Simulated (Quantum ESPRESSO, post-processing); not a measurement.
# puckered GeSe, 1 layer: a series in strain along the first axis, part 7 of 7

What law, if any, do the results for puckered GeSe, 1 layer follow against strain along the first axis?

Quantum ESPRESSO 7.5; plane-wave DFT, PBE, GBRV ultrasoft pseudopotentials.

So far. Step 7 (Relaxing the ions, -3 %): The relaxation lowers the energy by 3 meV an atom. Step 9 (Relaxation with pw.x, 3 %): The relaxation lowers the energy by 3 meV an atom.

## Step 11: Relaxing the ions, 4 %

m8.relax.in reads:

```
&control
  prefix = 'm8.relax'
  outdir = './out'
  pseudo_dir = './pseudo'
  nstep = 40
  forc_conv_thr = 0.0003
  calculation = 'relax'
  tstress = .true.
/
&system
  ibrav = 0
  nat = 4
  ntyp = 2
  ecutwfc = 50
  ecutrho = 250
  occupations = 'smearing'
  smearing = 'fd'
  degauss = 0.002
/
&electrons
  conv_thr = 1e-09
  mixing_beta = 0.4
  electron_maxstep = 120
  mixing_mode = 'plain'
/
&ions
/
ATOMIC_SPECIES
  Ge  72.6300  ge_pbe_v1.4.uspp.F.UPF
  Se  78.9710  se_pbe_v1.uspp.F.UPF
CELL_PARAMETERS angstrom
  4.45826057144000 0.00000000000000 0.00000000000000
  0.00000000000000 3.97134364500000 0.00000000000000
  0.00000000000000 0.00000000000000 17.59600000000000
ATOMIC_POSITIONS crystal
  Ge  0.043850895600 0.000000000000 0.431073223400
  Se  0.456149104400 0.500000000000 0.426184192800
  Se  0.956149104400 0.000000000000 0.573815807200
  Ge  0.543850895600 0.500000000000 0.568926776600
K_POINTS automatic
  8 8 1 0 0 0
```

On the command line:

```sh
> OMP_NUM_THREADS=1 mpirun -n 4 pw.x -nk 4 -in m8.relax.in > m8.relax.out
```

The program printed:

```text
[banner, memory and clock lines left out]
Program PWSCF v.7.5 starts
[...]
Message from routine setup:
[...]
number of electrons       =        40.00
     number of Kohn-Sham states=           24
     kinetic-energy cutoff     =      50.0000  Ry
     charge density cutoff     =     250.0000  Ry
[...]
number of k points=    25  Fermi-Dirac smearing, width (Ry)=  0.0020
[...]
Dense  grid:   140345 G-vectors     FFT dimensions: (  48,  40, 180)
[...]
negative rho (up, down):  2.302E-04 0.000E+00
     Starting wfcs are   26 randomized atomic wfcs
[...]
negative rho (up, down):  2.483E-04 0.000E+00
[...]
estimated scf accuracy    <       0.08544085 Ry
[...]
negative rho (up, down):  2.961E-04 0.000E+00
[...]
estimated scf accuracy    <       0.00973559 Ry
[...]
negative rho (up, down):  3.609E-04 0.000E+00
[...]
estimated scf accuracy    <       0.00281033 Ry
[...]
negative rho (up, down):  3.818E-04 0.000E+00
[...]
estimated scf accuracy    <       0.00012416 Ry
[...]
negative rho (up, down):  3.941E-04 0.000E+00
[...]
estimated scf accuracy    <       0.00001025 Ry
[...]
negative rho (up, down):  4.018E-04 0.000E+00
[...]
estimated scf accuracy    <       0.00000126 Ry
[...]
negative rho (up, down):  4.064E-04 0.000E+00
[...]
estimated scf accuracy    <       0.00000017 Ry
[...]
negative rho (up, down):  4.096E-04 0.000E+00
[...]
estimated scf accuracy    <       0.00000005 Ry
[...]
negative rho (up, down):  4.115E-04 0.000E+00
[...]
estimated scf accuracy    <          3.6E-09 Ry
[...]
negative rho (up, down):  4.145E-04 0.000E+00
[...]
the Fermi energy is    -0.5957 ev
!    total energy              =    -514.56261279 Ry
     estimated scf accuracy    <          3.3E-10 Ry
     smearing contrib. (-TS)   =      -0.00000000 Ry
     internal energy E=F+TS    =    -514.56261279 Ry
[...]
one-electron contribution =   -1248.98859024 Ry
     hartree contribution      =     643.87318419 Ry
     xc contribution           =    -175.68878847 Ry
     ewald contribution        =     266.24158173 Ry
     convergence has been achieved in  10 iterations
     negative rho (up, down):  4.145E-04 0.000E+00
[...]
Total force =     0.019082     Total SCF correction =     0.000080
[...]
negative rho (up, down):  4.145E-04 0.000E+00
[...]
negative rho (up, down):  4.159E-04 0.000E+00
[...]
negative rho (up, down):  4.152E-04 0.000E+00
[...]
estimated scf accuracy    <       0.00001412 Ry
[...]
negative rho (up, down):  4.150E-04 0.000E+00
[...]
estimated scf accuracy    <       0.00000160 Ry
[...]
negative rho (up, down):  4.148E-04 0.000E+00
[...]
estimated scf accuracy    <       0.00000037 Ry
[...]
negative rho (up, down):  4.147E-04 0.000E+00
[...]
estimated scf accuracy    <       0.00000003 Ry
[...]
negative rho (up, down):  4.148E-04 0.000E+00
[...]
estimated scf accuracy    <          3.5E-09 Ry
[...]
negative rho (up, down):  4.148E-04 0.000E+00
[...]
the Fermi energy is    -0.5873 ev
!    total energy              =    -514.56295430 Ry
     estimated scf accuracy    <          5.1E-10 Ry
     smearing contrib. (-TS)   =      -0.00000000 Ry
     internal energy E=F+TS    =    -514.56295430 Ry
[...]
one-electron contribution =   -1249.84737144 Ry
     hartree contribution      =     644.30279420 Ry
     xc contribution           =    -175.69400050 Ry
     ewald contribution        =     266.67562344 Ry
     convergence has been achieved in   6 iterations
     negative rho (up, down):  4.148E-04 0.000E+00
[...]
Total force =     0.016766     Total SCF correction =     0.000039
[...]
negative rho (up, down):  4.148E-04 0.000E+00
[...]
WARNING: bfgs curvature condition failed, Theta= 0.912
[...]
negative rho (up, down):  4.163E-04 0.000E+00
[...]
negative rho (up, down):  4.156E-04 0.000E+00
[...]
estimated scf accuracy    <       0.00001636 Ry
[...]
negative rho (up, down):  4.154E-04 0.000E+00
[...]
estimated scf accuracy    <       0.00000187 Ry
[...]
negative rho (up, down):  4.153E-04 0.000E+00
[...]
estimated scf accuracy    <       0.00000044 Ry
[...]
negative rho (up, down):  4.153E-04 0.000E+00
[...]
estimated scf accuracy    <       0.00000003 Ry
[...]
negative rho (up, down):  4.153E-04 0.000E+00
[...]
estimated scf accuracy    <          3.7E-09 Ry
[...]
negative rho (up, down):  4.154E-04 0.000E+00
[...]
estimated scf accuracy    <          6.0E-10 Ry
[...]
negative rho (up, down):  4.154E-04 0.000E+00
[...]
estimated scf accuracy    <          2.0E-10 Ry
[...]
negative rho (up, down):  4.155E-04 0.000E+00
[...]
the Fermi energy is    -0.6353 ev
!    total energy              =    -514.56327798 Ry
     estimated scf accuracy    <          2.8E-12 Ry
     smearing contrib. (-TS)   =      -0.00000000 Ry
     internal energy E=F+TS    =    -514.56327798 Ry
[...]
one-electron contribution =   -1250.67685020 Ry
     hartree contribution      =     644.71773995 Ry
     xc contribution           =    -175.69948315 Ry
     ewald contribution        =     267.09531542 Ry
     convergence has been achieved in   8 iterations
     negative rho (up, down):  4.155E-04 0.000E+00
[...]
Total force =     0.014247     Total SCF correction =     0.000005
[...]
negative rho (up, down):  4.155E-04 0.000E+00
[...]
negative rho (up, down):  4.175E-04 0.000E+00
[...]
negative rho (up, down):  4.164E-04 0.000E+00
[...]
estimated scf accuracy    <       0.00003448 Ry
[...]
negative rho (up, down):  4.163E-04 0.000E+00
[...]
estimated scf accuracy    <       0.00000402 Ry
[...]
negative rho (up, down):  4.163E-04 0.000E+00
[...]
estimated scf accuracy    <       0.00000093 Ry
[...]
negative rho (up, down):  4.164E-04 0.000E+00
[...]
estimated scf accuracy    <       0.00000006 Ry
[...]
negative rho (up, down):  4.165E-04 0.000E+00
[...]
estimated scf accuracy    <          7.5E-09 Ry
[...]
negative rho (up, down):  4.166E-04 0.000E+00
[...]
estimated scf accuracy    <          1.2E-09 Ry
[...]
negative rho (up, down):  4.166E-04 0.000E+00
[...]
estimated scf accuracy    <          4.0E-10 Ry
[...]
negative rho (up, down):  4.168E-04 0.000E+00
[...]
the Fermi energy is    -0.6183 ev
!    total energy              =    -514.56366284 Ry
     estimated scf accuracy    <          2.1E-11 Ry
     smearing contrib. (-TS)   =      -0.00000000 Ry
     internal energy E=F+TS    =    -514.56366284 Ry
[...]
one-electron contribution =   -1251.75051336 Ry
     hartree contribution      =     645.25483059 Ry
     xc contribution           =    -175.70745210 Ry
     ewald contribution        =     267.63947203 Ry
     convergence has been achieved in   8 iterations
     negative rho (up, down):  4.168E-04 0.000E+00
[...]
Total force =     0.010479     Total SCF correction =     0.000011
[...]
negative rho (up, down):  4.168E-04 0.000E+00
[...]
negative rho (up, down):  4.193E-04 0.000E+00
[...]
negative rho (up, down):  4.174E-04 0.000E+00
[...]
estimated scf accuracy    <       0.00006921 Ry
[...]
negative rho (up, down):  4.173E-04 0.000E+00
[...]
estimated scf accuracy    <       0.00000843 Ry
[...]
negative rho (up, down):  4.176E-04 0.000E+00
[...]
estimated scf accuracy    <       0.00000182 Ry
[...]
negative rho (up, down):  4.180E-04 0.000E+00
[...]
estimated scf accuracy    <       0.00000012 Ry
[...]
negative rho (up, down):  4.183E-04 0.000E+00
[...]
estimated scf accuracy    <          9.6E-09 Ry
[...]
negative rho (up, down):  4.185E-04 0.000E+00
[...]
estimated scf accuracy    <          1.0E-09 Ry
[...]
negative rho (up, down):  4.186E-04 0.000E+00
[...]
estimated scf accuracy    <          1.9E-10 Ry
[...]
negative rho (up, down):  4.188E-04 0.000E+00
[...]
the Fermi energy is    -0.5903 ev
!    total energy              =    -514.56401095 Ry
     estimated scf accuracy    <          8.1E-12 Ry
     smearing contrib. (-TS)   =      -0.00000000 Ry
     internal energy E=F+TS    =    -514.56401095 Ry
[...]
one-electron contribution =   -1253.07621675 Ry
     hartree contribution      =     645.91777500 Ry
     xc contribution           =    -175.71900249 Ry
     ewald contribution        =     268.31343329 Ry
     convergence has been achieved in   8 iterations
     negative rho (up, down):  4.188E-04 0.000E+00
[...]
Total force =     0.005211     Total SCF correction =     0.000008
[...]
negative rho (up, down):  4.188E-04 0.000E+00
[...]
negative rho (up, down):  4.195E-04 0.000E+00
[...]
negative rho (up, down):  4.189E-04 0.000E+00
[...]
estimated scf accuracy    <       0.00003620 Ry
[...]
negative rho (up, down):  4.191E-04 0.000E+00
[...]
estimated scf accuracy    <       0.00000446 Ry
[...]
negative rho (up, down):  4.194E-04 0.000E+00
[...]
estimated scf accuracy    <       0.00000100 Ry
[...]
negative rho (up, down):  4.196E-04 0.000E+00
[...]
estimated scf accuracy    <       0.00000007 Ry
[...]
negative rho (up, down):  4.198E-04 0.000E+00
[...]
estimated scf accuracy    <          7.0E-09 Ry
[...]
negative rho (up, down):  4.200E-04 0.000E+00
[...]
estimated scf accuracy    <          1.2E-09 Ry
[...]
negative rho (up, down):  4.200E-04 0.000E+00
[...]
estimated scf accuracy    <          2.8E-10 Ry
[...]
negative rho (up, down):  4.202E-04 0.000E+00
[...]
the Fermi energy is    -0.5665 ev
!    total energy              =    -514.56409535 Ry
     estimated scf accuracy    <          9.0E-12 Ry
     smearing contrib. (-TS)   =      -0.00000000 Ry
     internal energy E=F+TS    =    -514.56409535 Ry
[...]
one-electron contribution =   -1253.66560867 Ry
     hartree contribution      =     646.21274187 Ry
     xc contribution           =    -175.72701352 Ry
     ewald contribution        =     268.61578496 Ry
     convergence has been achieved in   8 iterations
     negative rho (up, down):  4.202E-04 0.000E+00
[...]
Total force =     0.003745     Total SCF correction =     0.000008
[...]
negative rho (up, down):  4.202E-04 0.000E+00
[...]
negative rho (up, down):  4.193E-04 0.000E+00
[...]
negative rho (up, down):  4.197E-04 0.000E+00
[...]
estimated scf accuracy    <       0.00000013 Ry
[...]
negative rho (up, down):  4.199E-04 0.000E+00
[...]
estimated scf accuracy    <       0.00000003 Ry
[...]
negative rho (up, down):  4.201E-04 0.000E+00
[...]
estimated scf accuracy    <          7.4E-09 Ry
[...]
negative rho (up, down):  4.202E-04 0.000E+00
[...]
estimated scf accuracy    <          3.4E-10 Ry
[...]
negative rho (up, down):  4.202E-04 0.000E+00
[...]
estimated scf accuracy    <          3.5E-11 Ry
[...]
negative rho (up, down):  4.202E-04 0.000E+00
[...]
the Fermi energy is    -0.5642 ev
!    total energy              =    -514.56410868 Ry
     estimated scf accuracy    <          3.4E-12 Ry
     smearing contrib. (-TS)   =      -0.00000000 Ry
     internal energy E=F+TS    =    -514.56410868 Ry
[...]
one-electron contribution =   -1253.32653330 Ry
     hartree contribution      =     646.04406223 Ry
     xc contribution           =    -175.72663373 Ry
     ewald contribution        =     268.44499612 Ry
     convergence has been achieved in   6 iterations
     negative rho (up, down):  4.202E-04 0.000E+00
[...]
Total force =     0.003451     Total SCF correction =     0.000008
[...]
negative rho (up, down):  4.202E-04 0.000E+00
[...]
WARNING: bfgs curvature condition failed, Theta= 0.876
[...]
negative rho (up, down):  4.193E-04 0.000E+00
[...]
negative rho (up, down):  4.197E-04 0.000E+00
[...]
estimated scf accuracy    <       0.00000018 Ry
[...]
negative rho (up, down):  4.199E-04 0.000E+00
[...]
estimated scf accuracy    <       0.00000004 Ry
[...]
negative rho (up, down):  4.201E-04 0.000E+00
[...]
estimated scf accuracy    <       0.00000001 Ry
[...]
negative rho (up, down):  4.202E-04 0.000E+00
[...]
estimated scf accuracy    <          4.1E-10 Ry
[...]
negative rho (up, down):  4.202E-04 0.000E+00
[...]
estimated scf accuracy    <          7.4E-11 Ry
[...]
negative rho (up, down):  4.203E-04 0.000E+00
[...]
estimated scf accuracy    <       0.00000043 Ry
[...]
negative rho (up, down):  4.197E-04 0.000E+00
[...]
estimated scf accuracy    <       0.00000009 Ry
[...]
negative rho (up, down):  4.201E-04 0.000E+00
[...]
estimated scf accuracy    <       0.00000003 Ry
[...]
negative rho (up, down):  4.201E-04 0.000E+00
[...]
estimated scf accuracy    <          8.3E-10 Ry
[...]
negative rho (up, down):  4.202E-04 0.000E+00
[...]
estimated scf accuracy    <          2.1E-10 Ry
[...]
negative rho (up, down):  4.202E-04 0.000E+00
[...]
estimated scf accuracy    <          4.5E-11 Ry
[...]
negative rho (up, down):  4.202E-04 0.000E+00
[...]
the Fermi energy is    -0.6767 ev
!    total energy              =    -514.56414094 Ry
     estimated scf accuracy    <          2.9E-12 Ry
     smearing contrib. (-TS)   =      -0.00000000 Ry
     internal energy E=F+TS    =    -514.56414094 Ry
[...]
one-electron contribution =   -1252.40758210 Ry
     hartree contribution      =     645.58701072 Ry
     xc contribution           =    -175.72551932 Ry
     ewald contribution        =     267.98194977 Ry
     convergence has been achieved in   7 iterations
     negative rho (up, down):  4.202E-04 0.000E+00
[...]
Total force =     0.002732     Total SCF correction =     0.000007
[...]
negative rho (up, down):  4.202E-04 0.000E+00
[...]
negative rho (up, down):  4.178E-04 0.000E+00
[...]
negative rho (up, down):  4.186E-04 0.000E+00
[...]
estimated scf accuracy    <       0.00000099 Ry
[...]
negative rho (up, down):  4.191E-04 0.000E+00
[...]
estimated scf accuracy    <       0.00000023 Ry
[...]
negative rho (up, down):  4.197E-04 0.000E+00
[...]
estimated scf accuracy    <       0.00000006 Ry
[...]
negative rho (up, down):  4.199E-04 0.000E+00
[...]
estimated scf accuracy    <          1.7E-09 Ry
[...]
negative rho (up, down):  4.199E-04 0.000E+00
[...]
estimated scf accuracy    <          4.0E-10 Ry
[...]
negative rho (up, down):  4.199E-04 0.000E+00
[...]
estimated scf accuracy    <          5.2E-11 Ry
[...]
negative rho (up, down):  4.199E-04 0.000E+00
[...]
estimated scf accuracy    <          2.9E-11 Ry
[...]
negative rho (up, down):  4.200E-04 0.000E+00
[...]
```

Wall time 8.7 min (4 MPI ranks of Arm Neoverse V2, shared host); peak memory 1 GiB.

Step by step:

```tsv
step	energy less that of the first step (eV)	largest force (eV/Å)
1	0.0000	0.2513
2	-0.0046	0.2219
3	-0.0091	0.1893
4	-0.0143	0.1392
5	-0.0190	0.0728
6	-0.0202	0.0675
7	-0.0204	0.0614
8	-0.0205	0.0544
9	-0.0208	0.0447
10	-0.0211	0.0311
11	-0.0215	0.0347
12	-0.0218	0.0406
13	-0.0219	0.0379
14	-0.0220	0.0296
15	-0.0221	0.0125
16	-0.0221	0.0043
```

The atoms that moved most (Å):

```tsv
atom	dx	dy	dz	length
Se3	-0.041	0.000	-0.039	0.057
Se2	-0.041	0.000	0.039	0.057
Ge4	0.041	0.000	0.024	0.048
Ge1	0.041	0.000	-0.024	0.048
```

Final coordinates:

```cif
data_structure
_symmetry_space_group_name_H-M 'P 1'
_symmetry_Int_Tables_number 1
_cell_length_a 4.4583
_cell_length_b 3.9713
_cell_length_c 17.5960
_cell_angle_alpha 90.000
_cell_angle_beta 90.000
_cell_angle_gamma 90.000
_cell_volume 311.54
loop_
_atom_site_label
_atom_site_type_symbol
_atom_site_fract_x
_atom_site_fract_y
_atom_site_fract_z
_atom_site_occupancy
Ge1 Ge 0.05310 0.00000 0.42971 1
Se2 Se 0.44690 0.50000 0.42839 1
Se3 Se 0.94690 0.00000 0.57161 1
Ge4 Ge 0.55310 0.50000 0.57029 1
```

The relaxation lowers the energy by 6 meV an atom.

This step gave:

- free energy: -7001.0031 eV
- Fermi energy: -0.6854 eV

## Step 12: Self-consistent run, 4 %

m8.scf.in reads:

```
&control
  prefix = 'm8.scf'
  outdir = './out'
  pseudo_dir = './pseudo'
  calculation = 'scf'
  tprnfor = .true.
/
&system
  ibrav = 0
  nat = 4
  ntyp = 2
  ecutwfc = 40
  ecutrho = 200
  occupations = 'smearing'
  smearing = 'fd'
  degauss = 0.002
  nbnd = 24
/
&electrons
  conv_thr = 1e-09
  mixing_beta = 0.4
  electron_maxstep = 120
  mixing_mode = 'plain'
/
ATOMIC_SPECIES
  Ge  72.6300  ge_pbe_v1.4.uspp.F.UPF
  Se  78.9710  se_pbe_v1.uspp.F.UPF
CELL_PARAMETERS angstrom
  4.45826057144000 0.00000000000000 0.00000000000000
  0.00000000000000 3.97134364500000 0.00000000000000
  0.00000000000000 0.00000000000000 17.59600000000000
ATOMIC_POSITIONS crystal
  Ge  0.053095335900 0.000000000000 0.429707400000
  Se  0.446904664100 0.500000000000 0.428393513400
  Se  0.946904664100 0.000000000000 0.571606486600
  Ge  0.553095335900 0.500000000000 0.570292600000
K_POINTS automatic
  8 8 1 0 0 0
```

On the command line:

```sh
> OMP_NUM_THREADS=1 mpirun -n 4 pw.x -nk 4 -in m8.scf.in > m8.scf.out
```

The program printed:

```text
[banner, memory and clock lines left out]
Program PWSCF v.7.5 starts
[...]
Message from routine setup:
[...]
number of electrons       =        40.00
     number of Kohn-Sham states=           24
     kinetic-energy cutoff     =      40.0000  Ry
     charge density cutoff     =     200.0000  Ry
[...]
number of k points=    25  Fermi-Dirac smearing, width (Ry)=  0.0020
[...]
Dense  grid:   100289 G-vectors     FFT dimensions: (  40,  36, 150)
[...]
negative rho (up, down):  2.913E-04 0.000E+00
     Starting wfcs are   26 randomized atomic wfcs
[...]
negative rho (up, down):  2.529E-04 0.000E+00
[...]
estimated scf accuracy    <       0.08068724 Ry
[...]
negative rho (up, down):  2.690E-04 0.000E+00
[...]
estimated scf accuracy    <       0.00990245 Ry
[...]
negative rho (up, down):  3.472E-04 0.000E+00
[...]
estimated scf accuracy    <       0.00283545 Ry
[...]
negative rho (up, down):  3.478E-04 0.000E+00
[...]
estimated scf accuracy    <       0.00011177 Ry
[...]
negative rho (up, down):  3.514E-04 0.000E+00
[...]
estimated scf accuracy    <       0.00001129 Ry
[...]
negative rho (up, down):  3.549E-04 0.000E+00
[...]
estimated scf accuracy    <       0.00000198 Ry
[...]
negative rho (up, down):  3.579E-04 0.000E+00
[...]
estimated scf accuracy    <       0.00000022 Ry
[...]
negative rho (up, down):  3.603E-04 0.000E+00
[...]
estimated scf accuracy    <       0.00000004 Ry
[...]
negative rho (up, down):  3.619E-04 0.000E+00
[...]
estimated scf accuracy    <          1.6E-09 Ry
[...]
negative rho (up, down):  3.629E-04 0.000E+00
[...]
estimated scf accuracy    <          1.2E-09 Ry
[...]
negative rho (up, down):  3.646E-04 0.000E+00
[...]
the Fermi energy is    -0.6849 ev
!    total energy              =    -514.56334082 Ry
     estimated scf accuracy    <          8.1E-11 Ry
     smearing contrib. (-TS)   =      -0.00000000 Ry
     internal energy E=F+TS    =    -514.56334082 Ry
[...]
one-electron contribution =   -1248.69667684 Ry
     hartree contribution      =     643.75083041 Ry
     xc contribution           =    -175.72812794 Ry
     ewald contribution        =     266.11063356 Ry
     convergence has been achieved in  11 iterations
     negative rho (up, down):  3.646E-04 0.000E+00
[...]
Total force =     0.000244     Total SCF correction =     0.000021
[...]
```

It took 30 s on 4 MPI ranks; peak memory 0.76 GiB.

Numbers from this step:

```
free energy                          : -7000.9909 eV
Fermi energy                         : -0.6849 eV
valence top, on the run's zero       : -1.245 eV
conduction bottom, on the run's zero : 0.08930 eV
gap by band count                    : 1.334 eV
```

## Step 13: The series side by side

The series in one table, energies over the lowest:

```tsv
strain along the first axis	energy (eV)	gap along the path (eV)	upper vacuum level over the valence top of the mesh (eV)	lower vacuum level over that top (eV)
-4 %	0.0202	1.019	4.374	4.374
-3 %	0.0110	1.07	4.422	4.422
-2 %	0.0048	1.113	4.469	4.469
-1 %	0.0013	1.149	4.517	4.517
0 %	0.0000	1.191	4.565	4.565
1 %	0.0007	1.223	4.612	4.612
2 %	0.0031	1.263	4.663	4.663
3 %	0.0069	1.298	4.712	4.712
4 %	0.0120	1.334	4.761	4.761
```

## Step 14: By hand

A parabola through the energies within ±2 % has E = 9.84 eV × ε² -0.040 eV × ε; for the curvature, over A = 17.024 Å² this is 9.84 × 2/17.024 × 16.02 = 19 N/m.

## Step 15: Outcome

| Quantity | Value |
| --- | --- |
| in-plane stiffness along the strain | 19 N/m |
| gap along the path, at -4 % and at 4 % | 1.02, 1.33 eV |
| upper vacuum level over the valence top of the mesh, at -4 % and at 4 % | 4.37, 4.76 eV |
| lower vacuum level over that top, at -4 % and at 4 % | 4.37, 4.76 eV |

The series holds 9 members; in-plane stiffness along the strain: 19 N/m (PBE, GBRV ultrasoft). The energy is lowest near zero strain. From -4 % to 4 % the gap along the path rises from 1.02 to 1.33 eV. From -4 % to 4 % the upper vacuum level over the valence top of the mesh rises from 4.37 to 4.76 eV. From -4 % to 4 % the lower vacuum level over that top rises from 4.37 to 4.76 eV. Semilocal gaps are too small; the 1×1 cell can't ripple over many cells under compression as a free sheet would. No spin-orbit coupling.

[Logs are printed without paths, hosts, clocks, repeated set-up lines and the standing remarks that a program may print on its own settings, such as how far it seeks lower states.]

[Hosts, paths, dates, database ids (printed as entryN), source tags and the programs' standing remarks are cut or masked in the printed files.]

[Maps of the electrostatic potential energy from the unnamed code leave out the sawtooth potential of an applied field or a dipole correction, so their vacuum need not be flat; planar profiles and work functions include it.]
